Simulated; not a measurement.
**Simulated STM of Rh(100)-p(2x2)-Tl surface alloy**

Aim: Tersoff-Hamann images and vacuum spectra of Rh(100)-p(2x2)-Tl surface alloy.

Calculated with an electronic-structure code; plane-wave DFT, PBE-D3(BJ), built-in PAW, in the first sound run; inputs show where later runs differ.

## (1) The structure

The cell holds 16 atoms: 15 Rh and 1 Tl. Its edges and angles: a = 5.374 Å, b = 5.374 Å, c = 23.048 Å, α = 90.0°, β = 90.0°, γ = 90.0°. Vacuum lies along c.

## (2) Relaxing the slab

The structure is relaxed first, because levels and dipoles at a surface follow the positions of the outer atoms.

input.yaml

```yaml
crystal:
  lattice:
    - [5.374011537, 0.0, 0.0]
    - [0.0, 5.374011537, 0.0]
    - [0.0, 0.0, 23.048]
  atoms:
    - { symbol: Rh, position: [0.25, 0.25, 0.3687955571] }
    - { symbol: Rh, position: [0.25, 0.75, 0.3687955571] }
    - { symbol: Rh, position: [0.75, 0.25, 0.3687955571] }
    - { symbol: Rh, position: [0.75, 0.75, 0.3687955571] }
    - { symbol: Rh, position: [0.0, 0.0, 0.451232211] }
    - { symbol: Rh, position: [0.0, 0.5, 0.451232211] }
    - { symbol: Rh, position: [0.5, 0.0, 0.451232211] }
    - { symbol: Rh, position: [0.5, 0.5, 0.451232211] }
    - { symbol: Rh, position: [0.25, 0.25, 0.533668865] }
    - { symbol: Rh, position: [0.25, 0.75, 0.533668865] }
    - { symbol: Rh, position: [0.75, 0.25, 0.533668865] }
    - { symbol: Rh, position: [0.75, 0.75, 0.533668865] }
    - { symbol: Rh, position: [0.0, 0.0, 0.6161055189] }
    - { symbol: Rh, position: [0.0, 0.5, 0.6161055189] }
    - { symbol: Rh, position: [0.5, 0.0, 0.6161055189] }
    - { symbol: Tl, position: [0.5, 0.5, 0.6312044429] }
kpoints:
  mp_grid: { grid: [5, 5, 1] }
hamiltonian:
  xc: pbe
  dispersion: d3bj
scf:
  occupations: { method: fermi_dirac, width: 0.1 }
  convergence: { dr2_threshold: 1.0e-08 }
efield:
  axis: 3
  dipole_correction: true
  ramp_position: 0.97
  ramp_width: 0.06
relax:
  f_tol: 0.015
  max_steps: 90
  constraints: [{ sites: [0, 1, 2, 3, 4, 5, 6, 7] }]
output:
  write_potential: true
  write_density: true
  volumetric_format: npy
```

Started as:

```sh
$ dft run input.yaml --threads 4 --pin off --max-ram 6144MiB --backend cpu --events-out ev --progress --plain --runs-dir out
```

Numbers of over 12 decimals in the logs are rounded to 6 here.

The program printed:

```text
Engine: dft, aarch64-unknown-linux-gnu
Pseudopotentials: kind: paw
Pseudopotential: Rh, paw, valence charge 17, recommended cutoff 420 eV (normal), Rh.paw
Pseudopotential: Tl, paw, valence charge 13, recommended cutoff 420 eV (normal), Tl.paw
Functional definition: PBE
  parameter kappa = 0.804
  parameter beta = 0.066725
  exchange = pbe_x(kappa = kappa, mu = beta*pi^2/3)
  correlation = pbe_c(beta = beta)
Crystal: 16 atoms, lattice volume = 665.626 Å³
Basis set: ecut = 420 eV, 12949 PW (Γ), exchange–correlation on 72×72×320 points (8 copies of the dense FFT grid, shifted against one another)
Bands: 161, of which v1, the nominal top of the filled ones, is band 134 counted from 1 (133 counted from 0)
Symmetry: 8 space group operations
Space group: P4mm (ITA 99), of the structure as read, at distance tolerance 8.7e-5 Å
k-points: 6 of 25
Non-local potential: Rh, projectors of the file, l = 0: 3, l = 1: 2, l = 2: 2, l = 3: 1
Non-local potential: Tl, projectors of the file, l = 0: 2, l = 1: 2, l = 2: 2, l = 3: 1
PAW form: soft (Blöchl's): semilocal exchange-correlation on the pseudo side does not see the compensation charge
PAW one-centre angular grid: Rh, 590 points (default); XC on 64 Gauss nodes
PAW one-centre angular grid: Tl, 590 points (default); XC on 64 Gauss nodes
Initial density: superposition of atomic densities (neutral atoms: chi_scale 0, normalization atom), corrected by the library's trained network
Initial wavefunctions: pseudopotential atomic-orbital guess
Functional: x = pbe(κ = 0.804, μ = 0.219515), c = pbe(β = 0.066725)
SCF iter   1: F=—  HF=-107487.494252 eV  |F-HF|=—  |Δ(HF+E_count)|=         —  Δρ=8.25e-3  dr2=3.46e0  ethr=1.77e-3  p=0.083 e·Å  D=2.26e-2 V/Å  ΔV_dip=-0.52 eV  dr2_dipole=1.01e0  V_vac-E_F(+/−)=4.30/4.82 eV  ⟨swp⟩=8.8  Hψ=4409  notcnv=0  defer=18
efield: sawtooth ramp at fractional position 0.9700 (set: `efield.ramp_position`, or a place that a band, a saddle search or an elastic batch's reference lends), width 0.0600; the density the first Hamiltonian is built on has a dipole p = 0.083 e·Å; the dipole correction subtracts the counter field D = 2.26e-2 V/Å, which shifts the + side's vacuum level by -0.52 eV against the − side's; the planar-averaged density in the ramp window peaks in size at 1.1e-5 e/Å³
preconditioner: auto → LDOS  [metal: Δε(μ)=0.034 eV  Ē_g=5.785 eV  σ=0.100 eV  W_gap=0.09  n_scr=132 (ndim 8)  ℏωp=17.5 eV  f_vac=0.596  D(μ)=25.37/eV (n_scr^D=190)  β→1.0]
SCF iter   2: F=—  HF=-107487.420590 eV  |F-HF|=—  |Δ(HF+E_count)|=   7.37e-2  Δρ=3.72e-3  dr2=8.70e-2  ethr=1.29e-3  p=0.042 e·Å  D=1.13e-2 V/Å  ΔV_dip=-0.26 eV  dr2_dipole=6.61e-4  V_vac-E_F(+/−)=4.77/5.03 eV  ⟨swp⟩=2.2  Hψ=1169  notcnv=0  defer=36
SCF iter   3: F=—  HF=-107487.425635 eV  |F-HF|=—  |Δ(HF+E_count)|=   5.04e-3  Δρ=2.29e-3  dr2=6.29e-2  ethr=3.25e-5  p=0.041 e·Å  D=1.11e-2 V/Å  ΔV_dip=-0.26 eV  dr2_dipole=4.22e-3  V_vac-E_F(+/−)=4.74/5.00 eV  ⟨swp⟩=3.3  Hψ=2125  notcnv=0  defer=36
SCF iter   4: F=—  HF=-107487.416051 eV  |F-HF|=—  |Δ(HF+E_count)|=   9.58e-3  Δρ=4.62e-4  dr2=1.81e-3  ethr=2.35e-5  p=0.039 e·Å  D=1.05e-2 V/Å  ΔV_dip=-0.24 eV  dr2_dipole=1.92e-6  V_vac-E_F(+/−)=4.79/5.03 eV  ⟨swp⟩=2.0  Hψ=1400  notcnv=0  defer=36
SCF iter   5: F=—  HF=-107487.415949 eV  |F-HF|=—  |Δ(HF+E_count)|=   1.02e-4  Δρ=1.41e-4  dr2=2.91e-4  ethr=6.74e-7  p=0.038 e·Å  D=1.03e-2 V/Å  ΔV_dip=-0.24 eV  dr2_dipole=6.62e-6  V_vac-E_F(+/−)=4.80/5.04 eV  ⟨swp⟩=3.3  Hψ=1987  notcnv=0  defer=36
SCF iter   6: F=—  HF=-107487.416112 eV  |F-HF|=—  |Δ(HF+E_count)|=   1.63e-4  Δρ=5.95e-5  dr2=5.84e-5  ethr=1.09e-7  p=0.037 e·Å  D=1.02e-2 V/Å  ΔV_dip=-0.23 eV  dr2_dipole=8.58e-9  V_vac-E_F(+/−)=4.81/5.04 eV  ⟨swp⟩=2.2  Hψ=1427  notcnv=0  defer=36
SCF iter   7: F=—  HF=-107487.415293 eV  |F-HF|=—  |Δ(HF+E_count)|=   8.20e-4  Δρ=2.32e-5  dr2=5.57e-6  ethr=2.18e-8  p=0.037 e·Å  D=1.02e-2 V/Å  ΔV_dip=-0.23 eV  dr2_dipole=6.39e-12  V_vac-E_F(+/−)=4.81/5.05 eV  ⟨swp⟩=2.2  Hψ=1369  notcnv=0  defer=36
SCF iter   8: F=—  HF=-107487.415573 eV  |F-HF|=—  |Δ(HF+E_count)|=   2.81e-4  Δρ=9.48e-6  dr2=8.13e-7  ethr=2.08e-9  p=0.037 e·Å  D=1.02e-2 V/Å  ΔV_dip=-0.23 eV  dr2_dipole=1.27e-8  V_vac-E_F(+/−)=4.81/5.05 eV  ⟨swp⟩=2.0  Hψ=1426  notcnv=0  defer=35
SCF iter   9: F=—  HF=-107487.415575 eV  |F-HF|=—  |Δ(HF+E_count)|=   1.43e-6  Δρ=3.35e-6  dr2=1.04e-7  ethr=3.03e-10  p=0.037 e·Å  D=1.02e-2 V/Å  ΔV_dip=-0.23 eV  dr2_dipole=2.24e-9  V_vac-E_F(+/−)=4.81/5.05 eV  ⟨swp⟩=2.0  Hψ=1396  notcnv=0  defer=35
SCF iter  10: F=—  HF=-107487.415575 eV  |F-HF|=—  |Δ(HF+E_count)|=   5.04e-7  Δρ=9.91e-7  dr2=1.75e-8  ethr=3.89e-11  p=0.037 e·Å  D=1.02e-2 V/Å  ΔV_dip=-0.23 eV  dr2_dipole=1.92e-11  V_vac-E_F(+/−)=4.81/5.05 eV  ⟨swp⟩=2.8  Hψ=1737  notcnv=0  defer=35
SCF iter  11: F=-107487.415575 eV  HF=-107487.415575 eV  |F-HF|=4.82e-8  |Δ(HF+E_count)|=   4.08e-8  Δρ=4.69e-7  dr2=1.51e-9  ethr=3.73e-12  p=0.037 e·Å  D=1.02e-2 V/Å  ΔV_dip=-0.23 eV  dr2_dipole=3.60e-10  V_vac-E_F(+/−)=4.81/5.05 eV  ⟨swp⟩=9.2  Hψ=6411  notcnv=0
SCF 1 converged in 11 iterations: F = -107487.415575 eV  dr2 = 1.51e-9
  greatest PAW one-centre occupation: 1.000 electrons in one spin orbital (limit 2), on the Rh atom at site 7 (counted from 0), in its partial waves of l = 0
relax step   1: F+E_penalty+E_count = -107487.41557524 eV  Δ(F+E_penalty+E_count) = +0.000e0 eV  max|allowed force component| = 9.853e-1 eV/Å  Δτ_max = 0.0000 Å  (11 SCF iters, accepted)
Initial density: handed on by an earlier stage of this run
Initial wavefunctions: those handed on with the density
iter 1 solved again at ethr=4.62e-4 eV; its pass at ethr=3.10e-3 eV (dr2=1.24e0 eV) is discarded
SCF iter   1: F=—  HF=-107487.611621 eV  |F-HF|=—  |Δ(HF+E_count)|=         —  Δρ=5.95e-3  dr2=1.08e0  ethr=4.62e-4  p=0.037 e·Å  D=1.02e-2 V/Å  ΔV_dip=-0.23 eV  dr2_dipole=3.26e-1  V_vac-E_F(+/−)=4.79/5.03 eV  ⟨swp⟩=1.7  Hψ=3241  notcnv=0  defer=29
efield: sawtooth ramp at fractional position 0.9700 (set: `efield.ramp_position`, or a place that a band, a saddle search or an elastic batch's reference lends), width 0.0600; the density the first Hamiltonian is built on has a dipole p = 0.037 e·Å; the dipole correction subtracts the counter field D = 1.02e-2 V/Å, which shifts the + side's vacuum level by -0.23 eV against the − side's; the planar-averaged density in the ramp window peaks in size at 1.2e-6 e/Å³
preconditioner: auto → LDOS  [metal: Δε(μ)=0.012 eV  Ē_g=5.838 eV  σ=0.100 eV  W_gap=0.03  n_scr=132 (ndim 8)  ℏωp=17.5 eV  f_vac=0.595  D(μ)=24.93/eV (n_scr^D=182)  β→1.0]
[...]
SCF 3 converged in 9 iterations: F = -107487.614312 eV  dr2 = 4.07e-9
relax step   3: F+E_penalty+E_count = -107487.61431183 eV  Δ(F+E_penalty+E_count) = -2.781e-2 eV  max|allowed force component| = 5.237e-2 eV/Å  Δτ_max = 0.1444 Å  (9 SCF iters, accepted)
SCF iter   1: F=—  HF=-107487.615786 eV  |F-HF|=—  |Δ(HF+E_count)|=         —  Δρ=5.41e-4  dr2=1.87e-3  ethr=4.15e-6  p=0.066 e·Å  D=1.78e-2 V/Å  ΔV_dip=-0.41 eV  dr2_dipole=1.72e-4  V_vac-E_F(+/−)=4.67/5.08 eV  ⟨swp⟩=2.5  Hψ=1765  notcnv=0  defer=24
efield: sawtooth ramp at fractional position 0.9700 (set: `efield.ramp_position`, or a place that a band, a saddle search or an elastic batch's reference lends), width 0.0600; the density the first Hamiltonian is built on has a dipole p = 0.066 e·Å; the dipole correction subtracts the counter field D = 1.78e-2 V/Å, which shifts the + side's vacuum level by -0.41 eV against the − side's; the planar-averaged density in the ramp window peaks in size at 2.5e-6 e/Å³
preconditioner: auto → LDOS  [metal: Δε(μ)=0.028 eV  Ē_g=5.814 eV  σ=0.100 eV  W_gap=0.07  n_scr=132 (ndim 8)  ℏωp=17.5 eV  f_vac=0.592  D(μ)=25.23/eV (n_scr^D=190)  β→1.0]
SCF iter   2: F=—  HF=-107487.615697 eV  |F-HF|=—  |Δ(HF+E_count)|=   8.84e-5  Δρ=1.85e-4  dr2=3.01e-4  ethr=7.00e-7  p=0.065 e·Å  D=1.77e-2 V/Å  ΔV_dip=-0.41 eV  dr2_dipole=1.85e-5  V_vac-E_F(+/−)=4.67/5.08 eV  ⟨swp⟩=2.0  Hψ=1568  notcnv=0  defer=24
SCF iter   3: F=—  HF=-107487.615730 eV  |F-HF|=—  |Δ(HF+E_count)|=   3.32e-5  Δρ=1.22e-4  dr2=1.61e-4  ethr=1.12e-7  p=0.065 e·Å  D=1.77e-2 V/Å  ΔV_dip=-0.41 eV  dr2_dipole=7.67e-7  V_vac-E_F(+/−)=4.67/5.08 eV  ⟨swp⟩=2.2  Hψ=1493  notcnv=0  defer=24
SCF iter   4: F=—  HF=-107487.615699 eV  |F-HF|=—  |Δ(HF+E_count)|=   3.17e-5  Δρ=2.41e-5  dr2=6.05e-6  ethr=6.00e-8  p=0.065 e·Å  D=1.77e-2 V/Å  ΔV_dip=-0.41 eV  dr2_dipole=2.20e-7  V_vac-E_F(+/−)=4.67/5.08 eV  ⟨swp⟩=2.5  Hψ=1591  notcnv=0  defer=24
SCF iter   5: F=—  HF=-107487.615182 eV  |F-HF|=—  |Δ(HF+E_count)|=   5.17e-4  Δρ=7.94e-6  dr2=4.57e-7  ethr=2.26e-9  p=0.065 e·Å  D=1.77e-2 V/Å  ΔV_dip=-0.41 eV  dr2_dipole=3.73e-8  V_vac-E_F(+/−)=4.67/5.08 eV  ⟨swp⟩=2.7  Hψ=1781  notcnv=0  defer=24
SCF iter   6: F=—  HF=-107487.615183 eV  |F-HF|=—  |Δ(HF+E_count)|=   1.14e-6  Δρ=3.00e-6  dr2=6.36e-8  ethr=1.71e-10  p=0.065 e·Å  D=1.77e-2 V/Å  ΔV_dip=-0.41 eV  dr2_dipole=1.17e-10  V_vac-E_F(+/−)=4.67/5.08 eV  ⟨swp⟩=2.0  Hψ=1403  notcnv=0  defer=24
SCF iter   7: F=—  HF=-107487.615183 eV  |F-HF|=—  |Δ(HF+E_count)|=   2.29e-7  Δρ=1.10e-6  dr2=1.13e-8  ethr=3.73e-12  p=0.065 e·Å  D=1.77e-2 V/Å  ΔV_dip=-0.41 eV  dr2_dipole=3.50e-12  V_vac-E_F(+/−)=4.67/5.08 eV  ⟨swp⟩=9.8  Hψ=6902  notcnv=0
SCF iter   8: F=-107487.615183 eV  HF=-107487.615183 eV  |F-HF|=2.40e-8  |Δ(HF+E_count)|=   4.86e-8  Δρ=3.78e-7  dr2=2.08e-9  ethr=3.73e-12  p=0.065 e·Å  D=1.77e-2 V/Å  ΔV_dip=-0.41 eV  dr2_dipole=3.35e-11  V_vac-E_F(+/−)=4.67/5.08 eV  ⟨swp⟩=9.0  Hψ=6179  notcnv=0
SCF 4 converged in 8 iterations: F = -107487.615183 eV  dr2 = 2.08e-9
relax step   4: F+E_penalty+E_count = -107487.61518320 eV  Δ(F+E_penalty+E_count) = -8.714e-4 eV  max|allowed force component| = 9.549e-3 eV/Å  Δτ_max = 0.0093 Å  (8 SCF iters, accepted)
NSCF: frozen V_eff on 6 k-points
the band table was solved once a step of the walk had ended and its energy, with any forces and stress, was formed, with the checks that follow a solve (4451 applications of the Hamiltonian). They found nothing against the state; the energy, forces and stress were not computed again (output.eigenvalues in the input reference)
WARN: The output density's exchange-correlation potential varies sharply where the density is thin. Do not read a vacuum level from v_tot or v_xc, or from such a field of the output density. On a cell that repeats whose density bears no net charge and no dipole along the vacuum's axis use v_es (v_loc + v_h of the components); under efield.dipole_correction with no amplitude use v_es + v_field, which holds any externa [...]
SCF converged after 8 iterations
Free energy (F): -107487.615183 eV
Harris-Foulkes:  -107487.615183 eV  (|F-HF|=2.40e-8)
Internal energy: -107486.780034 eV  (E = F + TS)
E sigma→0 (E₀):  -107487.197609 eV
Entropy (-TS):   -0.835149 eV (-52.197 meV/atom)
Fermi energy:    4.173915 eV
Dipole field:    D = 0.017715 V/Å  (p = 0.065165 e·Å, saw-weighted, corrected)
Work function:   Φ+ = 4.6733 eV   Φ− = 5.0816 eV
Levels:          The Fermi level and band energies are counted from a zero that moves with the ramp; work functions are not
--- Per-component energies (eV) ---
  E_band       = -5891.143934
  E_kinetic    = 8926.517414
  E_local      = -417165.270242  (includes V_loc(G=0)·N_el)
  E_nonlocal   = 5653.869129
  E_hartree    = 202674.862440
  E_xc         = -3546.520467
  E_vxc        = -4303.191599  (∫ρ·V_xc dr)
  E_paw        = -63977.116036  (= ΣΔE_a)
  E_vpaw       = -4353.744119  (= ΣTr[D̂ρ^β])
  E_aug_tail   = 0.012800  (compensation charges beyond the density's cutoff)
  E_efield     = 0.000577  (sawtooth field / dipole correction)
  E_vefield    = 0.932483  (∫n·V_field dr)
  E_ewald      = 159954.070707
  E_disp       = -7.206357  (pairwise vdW)
  E_smearing   = -0.835149  (= −TS)
  E_closure    = -0.000000  (closes the sum)
  Σ components = -107487.615183   (vs F -107487.615183, Δ=0.00e0)
--- Forces (eV/Å), atoms counted from 1 ---
  atom   1  Rh    -0.02867477    -0.02867477     0.42732235
  atom   2  Rh    -0.02867477     0.02867477     0.42732235
  atom   3  Rh     0.02867477    -0.02867477     0.42732235
  atom   4  Rh     0.02867477     0.02867477     0.42732235
  atom   5  Rh    -0.00000000     0.00000000    -0.61647255
  atom   6  Rh     0.00000000     0.00000000    -0.47837778
  atom   7  Rh    -0.00000000     0.00000000    -0.47837778
  atom   8  Rh     0.00000000     0.00000000    -0.16414251
  atom   9  Rh    -0.00665991    -0.00665991    -0.00073286
  atom  10  Rh    -0.00665991     0.00665991    -0.00073286
  atom  11  Rh     0.00665991    -0.00665991    -0.00073286
  atom  12  Rh     0.00665991     0.00665991    -0.00073286
  atom  13  Rh     0.00000000     0.00000000     0.00383709
  atom  14  Rh     0.00000000     0.00000000     0.00954912
  atom  15  Rh    -0.00000000     0.00000000     0.00954912
  atom  16  Tl     0.00000000     0.00000000     0.00807408
  max |Σ_I F_I| component: 3.27e-6 eV/Å
--- Band table (eV; the first three rows and the last of 6) ---
  k-point 0: bands = [... 130 lower, 4.3691, 4.4041, 4.4148, 4.5136, 4.5136, 4.5704, 4.6946, 4.7239, ... 23 higher]
  k-point 1: bands = [... 130 lower, 4.1817, 4.2368, 4.3476, 4.3798, 4.4284, 4.5498, 4.6131, 4.6354, ... 23 higher]
  k-point 2: bands = [... 130 lower, 3.9175, 3.9587, 4.1016, 4.1090, 4.2033, 4.3180, 4.4346, 4.5826, ... 23 higher]
  k-point 5: bands = [... 130 lower, 3.5324, 3.6491, 3.6578, 3.7343, 3.8166, 3.8896, 3.9486, 4.0320, ... 23 higher]
--- Relaxed structure (4 steps of the walk, 4 accepted, 0 SCFs on fresh bases) ---
  F+E_penalty+E_count = -107487.61518320 eV   max|allowed force component| = 9.549e-3 eV/Å
  atoms:
    - { symbol: Rh, position: [0.25, 0.25, 0.3687955571] }
    - { symbol: Rh, position: [0.25, 0.75, 0.3687955571] }
    - { symbol: Rh, position: [0.75, 0.25, 0.3687955571] }
    - { symbol: Rh, position: [0.75, 0.75, 0.3687955571] }
    - { symbol: Rh, position: [0.0, 0.0, 0.451232] }
    - { symbol: Rh, position: [0.0, 0.5, 0.451232] }
    - { symbol: Rh, position: [0.5, 0.0, 0.451232] }
    - { symbol: Rh, position: [0.5, 0.5, 0.451232] }
    - { symbol: Rh, position: [0.250742, 0.250742, 0.533652] }
    - { symbol: Rh, position: [0.250742, 0.749258, 0.533652] }
    - { symbol: Rh, position: [0.749258, 0.250742, 0.533652] }
    - { symbol: Rh, position: [0.749258, 0.749258, 0.533652] }
    - { symbol: Rh, position: [0, 0.0, 0.612648] }
    - { symbol: Rh, position: [0, 0.5, 0.613534] }
    - { symbol: Rh, position: [0.5, 0.0, 0.613534] }
    - { symbol: Tl, position: [0.5, 0.5, 0.645666] }
```

It took 74 s on 4 threads of Arm Neoverse V2, shared host; peak memory 2.3 GiB; 4.9 min of CPU time.

Step by step:

```
step  energy less that of the first step (eV)  largest force component (eV/Å)
   1                                   0.0000                          0.9853
   2                                  -0.1709                          0.2955
   3                                  -0.1987                          0.0524
   4                                  -0.1996                          0.0095
```

The run keeps the 8 symmetry operations that it works with, so distortions that break them were not tested.

The atoms that moved most (Å):

```
atom      dx      dy      dz  length
Tl16   0.000   0.000   0.333   0.333
Rh13   0.000   0.000  -0.080   0.080
Rh14   0.000   0.000  -0.059   0.059
Rh15   0.000   0.000  -0.059   0.059
 Rh9   0.004   0.004   0.000   0.006
Rh10   0.004  -0.004   0.000   0.006
Rh11  -0.004   0.004   0.000   0.006
Rh12  -0.004  -0.004   0.000   0.006
```

The relaxed structure:

```cif
data_structure
_symmetry_space_group_name_H-M 'P 1'
_symmetry_Int_Tables_number 1
_cell_length_a 5.3740
_cell_length_b 5.3740
_cell_length_c 23.0480
_cell_angle_alpha 90.000
_cell_angle_beta 90.000
_cell_angle_gamma 90.000
_cell_volume 665.63
loop_
_atom_site_label
_atom_site_type_symbol
_atom_site_fract_x
_atom_site_fract_y
_atom_site_fract_z
_atom_site_occupancy
Rh1 Rh 0.25000 0.25000 0.36880 1
Rh2 Rh 0.25000 0.75000 0.36880 1
Rh3 Rh 0.75000 0.25000 0.36880 1
Rh4 Rh 0.75000 0.75000 0.36880 1
Rh5 Rh 0.00000 0.00000 0.45123 1
Rh6 Rh 0.00000 0.50000 0.45123 1
Rh7 Rh 0.50000 0.00000 0.45123 1
Rh8 Rh 0.50000 0.50000 0.45123 1
Rh9 Rh 0.25074 0.25074 0.53365 1
Rh10 Rh 0.25074 0.74926 0.53365 1
Rh11 Rh 0.74926 0.25074 0.53365 1
Rh12 Rh 0.74926 0.74926 0.53365 1
Rh13 Rh 0.00000 0.00000 0.61265 1
Rh14 Rh 0.00000 0.50000 0.61353 1
Rh15 Rh 0.50000 0.00000 0.61353 1
Tl16 Tl 0.50000 0.50000 0.64567 1
```

This step gave:

- energy at zero smearing: -107487.1976 eV
- work function, upper face: 4.673 eV
- work function, lower face: 5.082 eV
- dipole along the normal: 0.06516 e·Å
- step between the vacuum levels: -0.4083 eV

The relaxation took 4 steps and lowered the energy by 0.20 eV; the largest force on the free atoms ends at 0.0095 eV/Å.

The work function of the upper face is 4.67 eV.

(Continued in part 2 of 3.)

[Logs are printed without paths, hosts, clocks, repeated set-up lines and the standing remarks that a program may print on its own settings, such as how far it seeks lower states.]

[Hosts, paths, dates, database ids (printed as entryN), source tags and the programs' standing remarks are cut or masked in the printed files.]
